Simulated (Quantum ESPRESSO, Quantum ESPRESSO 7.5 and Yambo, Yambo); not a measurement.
## A GW chain in Yambo: SnSe2 (1T monolayer)

Aim: the G0W0 gap of SnSe2 (1T monolayer) on PBE, step by step.

Method: PBE and many-body steps on it, plane waves, in Quantum ESPRESSO 7.5 and Yambo 5.3.0.

### Step 1. The starting structure

The cell holds 3 atoms: 1 Sn and 2 Se. Its edges and angles: a = 3.855 Å, b = 3.855 Å, c = 15.000 Å, α = 90.0°, β = 90.0°, γ = 120.0°. It derives from  ([{'formula': 'SnSe2', 'spacegroup': 164, 'source': 'prototype of the bulk crystal'}]). Vacuum lies along c.

The start is a generated structure, not a measured one.

### Step 2. Relaxation

This step: Quantum ESPRESSO 7.5; DFT, PBE, plane waves, norm-conserving pseudopotentials.

A relaxation at this level of theory: leftover forces would pass straight into the levels.

pw.in reads:

```
&control
  calculation = 'vc-relax'
  prefix = 'x'
  outdir = 'o'
  pseudo_dir = 'pseudo'
  forc_conv_thr = 4e-4
  nstep = 60
/
&system
  ibrav = 0
  nat = 3
  ntyp = 2
  ecutwfc = 98.89999999999999
  nbnd = 28
  force_symmorphic = .true.
  occupations = 'smearing'
  smearing = 'fd'
  degauss = 0.002
/
&electrons
  conv_thr = 1e-9
  electron_maxstep = 80
  mixing_beta = 0.5
/
&ions
/
&cell
  press_conv_thr = 0.3
  cell_dofree = '2Dxy'
/
ATOMIC_SPECIES
  Sn 118.71 Sn.upf
  Se 78.971 Se.upf
CELL_PARAMETERS angstrom
  3.8545658600 0.0000000000 0.0000000000
  -1.9272829300 3.3381519553 0.0000000000
  0.0000000000 0.0000000000 15.0000000000
ATOMIC_POSITIONS crystal
  Sn 0.0000000000 0.0000000000 0.5000000000
  Se 0.3333333333 0.6666666667 0.6044171127
  Se 0.6666666667 0.3333333333 0.3955828873
K_POINTS automatic
  6 6 1 0 0 0
```

Launch:

```bash
$ OMP_NUM_THREADS=1 mpirun -n 8 pw.x -nk 8 -in pw.in > pw.out
```

The log of the run:

```text
Program PWSCF v.7.5 starts

     This program is part of the open-source Quantum ESPRESSO suite
     for quantum simulation of materials; please cite
         "P. Giannozzi et al., J. Phys.:Condens. Matter 21 395502 (2009);
         "P. Giannozzi et al., J. Phys.:Condens. Matter 29 465901 (2017);
         "P. Giannozzi et al., J. Chem. Phys. 152 154105 (2020);
     in publications or presentations arising from this work. More details at
     Message from routine setup:
     using ibrav=0 with symmetry is DISCOURAGED, use correct ibrav instead

     Message from routine divide_et_impera:
     suboptimal parallelization: some nodes have no k-points

     G-vector sticks info

     bravais-lattice index     =            0
     lattice parameter (alat)  =       7.2841  a.u.
     unit-cell volume          =    1302.4751 (a.u.)^3
     number of atoms/cell      =            3
     number of atomic types    =            2
     number of electrons       =        46.00
     number of Kohn-Sham states=           28
     kinetic-energy cutoff     =      98.9000  Ry
     charge density cutoff     =     395.6000  Ry
     scf convergence threshold =      1.0E-09
     mixing beta               =       0.5000
     number of iterations used =            8  plain     mixing
     energy convergence thresh.=      1.0E-04
     force convergence thresh. =      4.0E-04
     press convergence thresh. =      3.0E-01
     Exchange-correlation= PBE
                           (   1   4   3   4   0   0   0)
     nstep                     =           60

     celldm(1)=   7.284074  celldm(2)=   0.000000  celldm(3)=   0.000000
     celldm(4)=   0.000000  celldm(5)=   0.000000  celldm(6)=   0.000000

     crystal axes: (cart. coord. in units of alat)
               a(1) = (   1.000000   0.000000   0.000000 )
               a(2) = (  -0.500000   0.866025   0.000000 )
               a(3) = (   0.000000   0.000000   3.891489 )

     reciprocal axes: (cart. coord. in units 2 pi/alat)
               b(1) = (  1.000000  0.577350 -0.000000 )
               b(2) = (  0.000000  1.154701  0.000000 )
               b(3) = (  0.000000 -0.000000  0.256971 )
     Pseudo is Norm-conserving + core correction, Zval = 14.0
     Generated using ONCVPSP code by D. R. Hamann
     Using radial grid of 1628 points,  6 beta functions with:
     Pseudo is Norm-conserving + core correction, Zval = 16.0
     Generated using ONCVPSP code by D. R. Hamann
     Using radial grid of 1214 points,  6 beta functions with:
     Sn               14.00   118.71000     Sn( 1.00)
     Se               16.00    78.97100     Se( 1.00)

     12 Sym. Ops., with inversion, found

   Cartesian axes

     site n.     atom                  positions (alat units)
[...]
12 Sym. Ops., with inversion, found

   Cartesian axes

     site n.     atom                  positions (alat units)
         1        Sn     tau(   1) = (  -0.0000000   0.0000000   1.9457444  )
         2        Se     tau(   2) = (  -0.0000000   0.5801554   2.3596673  )
         3        Se     tau(   3) = (   0.5024293   0.2900777   1.5318216  )

     number of k points=     7  Fermi-Dirac smearing, width (Ry)=  0.0020
                       cart. coord. in units 2pi/alat
[...]
k(    6) = (   0.1658608   0.4787989   0.0000000), wk =   0.6666667
        k(    7) = (   0.3317216   0.5745587   0.0000000), wk =   0.1111111

     Dense  grid:   174509 G-vectors     FFT dimensions: (  48,  48, 180)

     Initial potential from superposition of free atoms

     starting charge      45.9983, renormalised to      46.0000
     Starting wfcs are   27 randomized atomic wfcs +    1 random wfcs

     per-process dynamical memory:   129.2 Mb

     Self-consistent Calculation

[...]
total energy              =    -642.63196452 Ry
[...]
iteration # 10     ecut=    98.90 Ry     beta= 0.50

     total energy              =    -642.63196452 Ry
     estimated scf accuracy    <          7.9E-11 Ry

     iteration # 11     ecut=    98.90 Ry     beta= 0.50

     End of self-consistent calculation

[...]
k = 0.0000 0.1915 0.0000 ( 21888 PWs)   bands (ev):

[...]
3.4932   4.5482   4.7656   5.7051

          k = 0.0000 0.3830 0.0000 ( 21868 PWs)   bands (ev):

[...]
-46.9530 -46.9530 -21.4696 -21.4204 -21.4181 -21.3943 -21.3903 -12.7381
   -11.8951  -6.6214  -3.9462  -2.4394  -2.1615  -0.9674  -0.5099   0.9642
     3.8366   5.1260   5.3256   6.0270

          k =-0.0000-0.5746 0.0000 ( 21812 PWs)   bands (ev):

     [... further k-points ...]

     the Fermi energy is     0.0831 ev

!    total energy              =    -642.63196452 Ry
     estimated scf accuracy    <          2.7E-12 Ry
     smearing contrib. (-TS)   =      -0.00000001 Ry
     internal energy E=F+TS    =    -642.63196451 Ry

     The total energy is F=E-TS. E is the sum of the following terms:
     one-electron contribution =   -1551.55990599 Ry
     hartree contribution      =     776.90315592 Ry
     xc contribution           =    -140.94234857 Ry
     ewald contribution        =     272.96713414 Ry

     convergence has been achieved in  11 iterations

     Forces acting on atoms (cartesian axes, Ry/au):

[...]
atom    2 type  2   force =     0.00000000    0.00000000   -0.00017860
     atom    3 type  2   force =     0.00000000    0.00000000    0.00017860

     Total force =     0.000253     Total SCF correction =     0.000003

     Computing stress (Cartesian axis) and pressure

          total   stress  (Ry/bohr**3)                   (kbar)     P=        0.15
[...]
0.00000000   0.00000201   0.00000000            0.00        0.30        0.00
   0.00000000   0.00000000  -0.00000092            0.00        0.00       -0.14

     XML data file, charge density, pseudopotentials, collected wavefunctions

=------------------------------------------------------------------------------=
   JOB DONE.
=------------------------------------------------------------------------------=
```

Run time: 60 s. Hardware: 8 MPI ranks of Arm Neoverse V2, shared host; peak memory 1.5 GiB.

Relaxation path:

```
step  energy less that of the first step (eV)  largest force (eV/Å)  volume (Å³)
   1                                   0.0000                0.3276       193.01
   2                                  -0.0053                0.2491       193.42
   3                                  -0.0096                0.1642       193.89
   4                                  -0.0128                0.0397       194.60
   5                                  -0.0131                0.0044       194.89
   6                                  -0.0131                0.0046       194.89
```

```
cell as run  before  after  change
      a (Å)   3.855  3.873  +0.5 %
      b (Å)   3.855  3.873  +0.5 %
```

The atoms that moved most (Å, along periodic axes as changes of fractional coordinates times the final cell, across vacuum about the mean position):

```
atom     dx     dy      dz  length
 Se3  0.000  0.000  -0.029   0.029
 Se2  0.000  0.000   0.029   0.029
```

The relaxed structure:

```cif
data_structure
_symmetry_space_group_name_H-M 'P 1'
_symmetry_Int_Tables_number 1
_cell_length_a 3.8733
_cell_length_b 3.8733
_cell_length_c 15.0000
_cell_angle_alpha 90.000
_cell_angle_beta 90.000
_cell_angle_gamma 120.000
_cell_volume 194.89
loop_
_atom_site_label
_atom_site_type_symbol
_atom_site_fract_x
_atom_site_fract_y
_atom_site_fract_z
_atom_site_occupancy
Sn1 Sn 0.00000 0.00000 0.50000 1
Se2 Se 0.33333 0.66667 0.60637 1
Se3 Se 0.66667 0.33333 0.39363 1
```

### Step 3. Ground state

The ground-state density comes first.

pw.in reads:

```
&control
  calculation = 'scf'
  prefix = 'x'
  outdir = 'o'
  pseudo_dir = 'pseudo'
  tprnfor = .true.
  tstress = .true.
/
&system
  ibrav = 0
  nat = 3
  ntyp = 2
  ecutwfc = 104.0
  nbnd = 40
  force_symmorphic = .true.
/
&electrons
  conv_thr = 1e-10
  electron_maxstep = 80
  mixing_beta = 0.5
/
ATOMIC_SPECIES
  Sn 118.71 Sn.upf
  Se 78.971 Se.upf
CELL_PARAMETERS angstrom
  3.8732937303 -0.0000000001 0.0000000000
  -1.9366468651 3.3543707668 0.0000000000
  0.0000000000 0.0000000000 15.0000000000
ATOMIC_POSITIONS crystal
  Sn 0.0000000000 0.0000000000 0.5000000000
  Se 0.3333333333 0.6666666667 0.6063661892
  Se 0.6666666667 0.3333333333 0.3936338108
K_POINTS automatic
  9 9 1 0 0 0
```

The log of the run:

```text
[banner, memory and clock lines left out]
Program PWSCF v.7.5 starts

     Message from routine setup:
     using ibrav=0 with symmetry is DISCOURAGED, use correct ibrav instead

     G-vector sticks info

     bravais-lattice index     =            0
     lattice parameter (alat)  =       7.3195  a.u.
     unit-cell volume          =    1315.1623 (a.u.)^3
     number of atoms/cell      =            3
     number of atomic types    =            2
     number of electrons       =        70.00
     number of Kohn-Sham states=           40
     kinetic-energy cutoff     =     104.0000  Ry
     charge density cutoff     =     416.0000  Ry
     scf convergence threshold =      1.0E-10
     mixing beta               =       0.5000
     number of iterations used =            8  plain     mixing
     Exchange-correlation= PBE
                           (   1   4   3   4   0   0   0)

     celldm(1)=   7.319464  celldm(2)=   0.000000  celldm(3)=   0.000000
     celldm(4)=   0.000000  celldm(5)=   0.000000  celldm(6)=   0.000000

     crystal axes: (cart. coord. in units of alat)
               a(1) = (   1.000000  -0.000000   0.000000 )
               a(2) = (  -0.500000   0.866025   0.000000 )
               a(3) = (   0.000000   0.000000   3.872673 )

     reciprocal axes: (cart. coord. in units 2 pi/alat)
               b(1) = (  1.000000  0.577350 -0.000000 )
               b(2) = (  0.000000  1.154701 -0.000000 )
               b(3) = ( -0.000000 -0.000000  0.258220 )
     Pseudo is Norm-conserving + core correction, Zval = 22.0
     Generated using ONCVPSP code by D. R. Hamann
     Using radial grid of 1628 points,  6 beta functions with:
     Pseudo is Norm-conserving + core correction, Zval = 24.0
     Generated using ONCVPSP code by D. R. Hamann
     Using radial grid of 1214 points,  6 beta functions with:
     Sn               22.00   118.71000     Sn( 1.00)
     Se               24.00    78.97100     Se( 1.00)

     12 Sym. Ops., with inversion, found

   Cartesian axes

     site n.     atom                  positions (alat units)
         1        Sn     tau(   1) = (   0.0000000   0.0000000   1.9363365  )
         2        Se     tau(   2) = (  -0.0000000   0.5773503   2.3482580  )
         3        Se     tau(   3) = (   0.5000000   0.2886751   1.5244150  )

     number of k points=    12
                       cart. coord. in units 2pi/alat
        k(    1) = (   0.0000000   0.0000000   0.0000000), wk =   0.0246914
        k(    2) = (   0.0000000   0.1283001   0.0000000), wk =   0.1481481
        k(    3) = (   0.0000000   0.2566001   0.0000000), wk =   0.1481481
        k(    4) = (   0.0000000   0.3849002   0.0000000), wk =   0.1481481
        k(    5) = (   0.0000000   0.5132002   0.0000000), wk =   0.1481481
        k(    6) = (   0.1111111   0.1924501   0.0000000), wk =   0.1481481
        k(    7) = (   0.1111111   0.3207501   0.0000000), wk =   0.2962963
        k(    8) = (   0.1111111   0.4490502   0.0000000), wk =   0.2962963
        k(    9) = (   0.1111111   0.5773503   0.0000000), wk =   0.1481481
        k(   10) = (   0.2222222   0.3849002   0.0000000), wk =   0.1481481
        k(   11) = (   0.2222222   0.5132002   0.0000000), wk =   0.2962963
        k(   12) = (   0.3333333   0.5773503   0.0000000), wk =   0.0493827

     Dense  grid:   188435 G-vectors     FFT dimensions: (  48,  48, 192)

     Initial potential from superposition of free atoms

     starting charge      69.9983, renormalised to      70.0000
     Starting wfcs are   39 randomized atomic wfcs +    1 random wfcs

     per-process dynamical memory:   141.5 Mb

     Self-consistent Calculation

     iteration #  1     ecut=   104.00 Ry     beta= 0.50

     Threshold (ethr) on eigenvalues was too large:
     Diagonalizing with lowered threshold

     total energy              =   -1796.24800477 Ry
     estimated scf accuracy    <       0.07871067 Ry

     iteration #  2     ecut=   104.00 Ry     beta= 0.50

     total energy              =   -1796.26171210 Ry
     estimated scf accuracy    <       0.02247692 Ry

     iteration #  3     ecut=   104.00 Ry     beta= 0.50

     total energy              =   -1796.26649281 Ry
     estimated scf accuracy    <       0.00350714 Ry

     iteration #  4     ecut=   104.00 Ry     beta= 0.50

     total energy              =   -1796.26697294 Ry
     estimated scf accuracy    <       0.00029132 Ry

     iteration #  5     ecut=   104.00 Ry     beta= 0.50

     total energy              =   -1796.26698761 Ry
     estimated scf accuracy    <       0.00000983 Ry

     iteration #  6     ecut=   104.00 Ry     beta= 0.50

     total energy              =   -1796.26698910 Ry
     estimated scf accuracy    <       0.00000051 Ry

     iteration #  7     ecut=   104.00 Ry     beta= 0.50

     total energy              =   -1796.26698923 Ry
     estimated scf accuracy    <       0.00000004 Ry

     iteration #  8     ecut=   104.00 Ry     beta= 0.50

     total energy              =   -1796.26698923 Ry
     estimated scf accuracy    <          2.1E-09 Ry

     iteration #  9     ecut=   104.00 Ry     beta= 0.50

     total energy              =   -1796.26698923 Ry
     estimated scf accuracy    <          5.3E-10 Ry

     iteration # 10     ecut=   104.00 Ry     beta= 0.50

     total energy              =   -1796.26698923 Ry
     estimated scf accuracy    <          1.4E-10 Ry

     iteration # 11     ecut=   104.00 Ry     beta= 0.50

     End of self-consistent calculation

          k = 0.0000 0.0000 0.0000 ( 23571 PWs)   bands (ev):

  -206.8599-206.8599-146.3526-146.3526-146.3526-146.3526-146.3115-146.3115
  -129.0131 -84.7911 -84.7911 -84.7816 -46.5343 -46.5343 -46.5343 -46.5343
   -46.4965 -46.4965 -46.4963 -46.4963 -46.4839 -46.4838 -20.9839 -20.9839
   -20.9542 -20.9443 -20.9443 -13.1677 -11.9089  -5.3988  -0.8823  -0.3200
    -0.3200   0.0535   0.0535   1.6251   3.1878   4.7041   4.7041   5.2910

          k = 0.0000 0.1283 0.0000 ( 23531 PWs)   bands (ev):

  -206.8599-206.8599-146.3526-146.3526-146.3526-146.3526-146.3115-146.3115
  -129.0131 -84.7912 -84.7911 -84.7816 -46.5343 -46.5343 -46.5343 -46.5342
   -46.4965 -46.4965 -46.4963 -46.4963 -46.4839 -46.4838 -20.9877 -20.9798
   -20.9515 -20.9471 -20.9442 -13.0565 -11.8342  -5.4373  -1.2664  -0.8352
    -0.6780  -0.5081   0.1378   2.1631   3.7936   4.5603   4.9682   5.5674

          k = 0.0000 0.2566 0.0000 ( 23533 PWs)   bands (ev):

  -206.8599-206.8599-146.3526-146.3526-146.3526-146.3526-146.3115-146.3115
  -129.0131 -84.7912 -84.7912 -84.7816 -46.5343 -46.5343 -46.5341 -46.5341
   -46.4965 -46.4965 -46.4964 -46.4963 -46.4838 -46.4837 -20.9992 -20.9709
   -20.9543 -20.9426 -20.9426 -12.7394 -11.6431  -5.6534  -2.5639  -1.4735
    -1.2416  -0.6548   0.0820   2.0943   4.0977   5.4393   5.4808   6.0049

          k = 0.0000 0.3849 0.0000 ( 23518 PWs)   bands (ev):

     [... further k-points ...]

     highest occupied, lowest unoccupied level (ev):     0.1378    0.9800

!    total energy              =   -1796.26698924 Ry
     estimated scf accuracy    <          1.3E-12 Ry

     The total energy is the sum of the following terms:
     one-electron contribution =   -4386.02326726 Ry
     hartree contribution      =    2117.60029018 Ry
     xc contribution           =    -169.38631961 Ry
     ewald contribution        =     641.54230746 Ry

     convergence has been achieved in  11 iterations

     Forces acting on atoms (cartesian axes, Ry/au):

     atom    1 type  1   force =     0.00000000    0.00000000    0.00000000
     atom    2 type  2   force =    -0.00000000   -0.00000000   -0.00023266
     atom    3 type  2   force =    -0.00000000   -0.00000000    0.00023266

     Total force =     0.000329     Total SCF correction =     0.000018

     Computing stress (Cartesian axis) and pressure

          total   stress  (Ry/bohr**3)                   (kbar)     P=        0.19
   0.00000201   0.00000000  -0.00000000            0.30        0.00       -0.00
   0.00000000   0.00000201  -0.00000000            0.00        0.30       -0.00
   0.00000000   0.00000000  -0.00000021            0.00        0.00       -0.03

     XML data file, charge density, pseudopotentials, collected wavefunctions
```

Run time: 36 s. Hardware: 8 MPI ranks; peak memory 1.8 GiB.

Numbers from this step:

* total energy: -24439.4574 eV
* gap: 0.8422 eV
* k of the valence top: 0, 0.1111, 0
* k of the conduction bottom: 0, 0.4444, 0
* least direct gap: 1.140 eV
* pressure: 0.019 GPa

The gap is indirect, with the least direct gap 0.30 eV higher.

With these pseudopotential files and this cutoff the stress is not reliable, so the pressure is no result.

[end of part 1 of 3]

[Paths, hosts, dates, memory and timing lines, banners, echoed tables and standing remarks are left out of the program output.]

[Logs are printed without paths, hosts, clocks, repeated set-up lines and the standing remarks that a program may print on its own settings, such as how far it seeks lower states.]

[Runs of the session that timed out or met a known fault of the program may be left out.]

[Hosts, paths, dates, database ids (printed as entryN), source tags and the programs' standing remarks are cut or masked in the printed files.]
